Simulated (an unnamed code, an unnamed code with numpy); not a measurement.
Records of electronic-structure calculations.

```
Ga4SbAs3 (ordered alloy, x = 0.25, cubic ordering, run in its primitive cell, ce
1.0
     5.78670    0.00000    0.00000
     0.00000    5.78670    0.00000
     0.00000    0.00000    5.78670
Sb As Ga
1 3 4
Direct
  0.00000 0.00000 0.00000
  0.00000 0.50000 0.50000
  0.50000 0.00000 0.50000
  0.50000 0.50000 0.00000
  0.25830 0.25830 0.25830
  0.25830 0.74170 0.74170
  0.74170 0.25830 0.74170
  0.74170 0.74170 0.25830
# method: DFT r2SCAN, scalar-relativistic, plane waves, PAW; PAW set soft_1
# program: the unnamed code and the unnamed code with numpy post-processing
# settings of one run: cutoff 500 eV, 6×6×6 k-mesh, fixed occupations, PAW set soft 1
# cost: 6 runs, 8.7 min in all on 4 threads of Intel Xeon at 2.50GHz (Skylake/Cascade Lake), shared host (the runs of this entry)
# notes: The structure was built from a prototype and need not be the compound’s stable phase. The valence top is 3-fold degenerate, so holes have several branches whose masses depend on direction. Spin–orbit coupling, left out here, would split a branch off, which lowers the hole density of states and the p-type Seebeck coefficient. Semilocal functionals usually give gaps that are too small, and light masses that are too light along with them. Spin–orbit coupling is left out, which can shift and split bands of the heavier elements.
# gap: 0.437 eV, direct
# valence-band maximum: Γ
# conduction-band minimum: Γ
# electron masses (mₑ): 0.0348, 0.0348, 0.0348
# hole masses along [100], from the top branch down (mₑ): 0.319, 0.319, 0.0319
# hole masses along [111], from the top branch down (mₑ): 0.736, 0.736, 0.0287
# Seebeck coefficient at 300 K, p-type 1e19 cm⁻³ (x, y, z): 310, 310, 310 µV/K
```

[Launcher and loader lines and one remark on files are left out of these logs.]

[Logs are printed without paths, hosts, clocks, repeated set-up lines and the standing remarks that a program may print on its own settings, such as how far it seeks lower states.]

[Hosts, paths, dates, database ids (printed as entryN), source tags and the programs' standing remarks are cut or masked in the printed files.]
